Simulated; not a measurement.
Records of electronic-structure calculations.

```cif
data_si2mop4
_symmetry_space_group_name_H-M 'P 1'
_symmetry_Int_Tables_number 1
_cell_length_a 3.4130
_cell_length_b 3.4130
_cell_length_c 39.8791
_cell_angle_alpha 90.000
_cell_angle_beta 90.000
_cell_angle_gamma 120.000
_cell_volume 402.30
loop_
_atom_site_label
_atom_site_type_symbol
_atom_site_fract_x
_atom_site_fract_y
_atom_site_fract_z
_atom_site_occupancy
P1 P 0.00000 0.00000 0.22568 1
Si2 Si 0.33333 0.66667 0.25189 1
P3 P 0.33333 0.66667 0.30796 1
Mo4 Mo 0.00000 0.00000 0.34389 1
P5 P 0.33333 0.66667 0.37983 1
Si6 Si 0.33333 0.66667 0.43583 1
P7 P 0.00000 0.00000 0.46200 1
P8 P 0.33333 0.66667 0.53800 1
Si9 Si 0.00000 0.00000 0.56417 1
P10 P 0.00000 0.00000 0.62017 1
Mo11 Mo 0.33333 0.66667 0.65611 1
P12 P 0.00000 0.00000 0.69204 1
Si13 Si 0.00000 0.00000 0.74811 1
P14 P 0.33333 0.66667 0.77432 1
_calc_subject 'MoSi2P4 bilayer (AA') in a perpendicular field'
_calc_method 'plane-wave DFT, PBE-D3(BJ), built-in PAW (and 3 further levels or steps)'
_calc_program 'unnamed code'
_calc_settings_of_one_run 'cutoff 420 eV, 18×18×1 k-mesh, Fermi-Dirac occupations, smearing width 0.02585 eV, 2 layers, stack MoSi2P4 bilayer (AA'), PAW set soft 2'
_calc_cost '13 runs, 16 min in all on 4 threads of Intel Xeon Platinum 8375C at 2.90GHz (Ice Lake), shared host (the runs of this entry)'
_calc_notes 'The program’s warnings: xc potential rough in thin density. Semilocal functionals give gaps that are too small, and excitons are not included. The field series itself is without spin-orbit coupling. The outer anions sit over the metal atoms, one of several polytypes of such layers and not the lowest for every compound.'
_calc_gap_without_field '0.849 eV'
_calc_ionisation_energy_upper_face '5.28 eV'
_calc_electron_affinity_upper_face '4.43 eV'
_calc_equivalent_conductor_thickness_atoms_held '22.6 Å'
_calc_equivalent_conductor_thickness_atoms_relaxed '22.7 Å'
```

[Logs are printed without paths, hosts, clocks, repeated set-up lines and the standing remarks that a program may print on its own settings, such as how far it seeks lower states.]

[Hosts, paths, dates, database ids (printed as entryN), source tags and the programs' standing remarks are cut or masked in the printed files.]

[Maps of the electrostatic potential energy from the program leave out the sawtooth potential of an applied field or a dipole correction, so their vacuum need not be flat; planar profiles and work functions include it.]
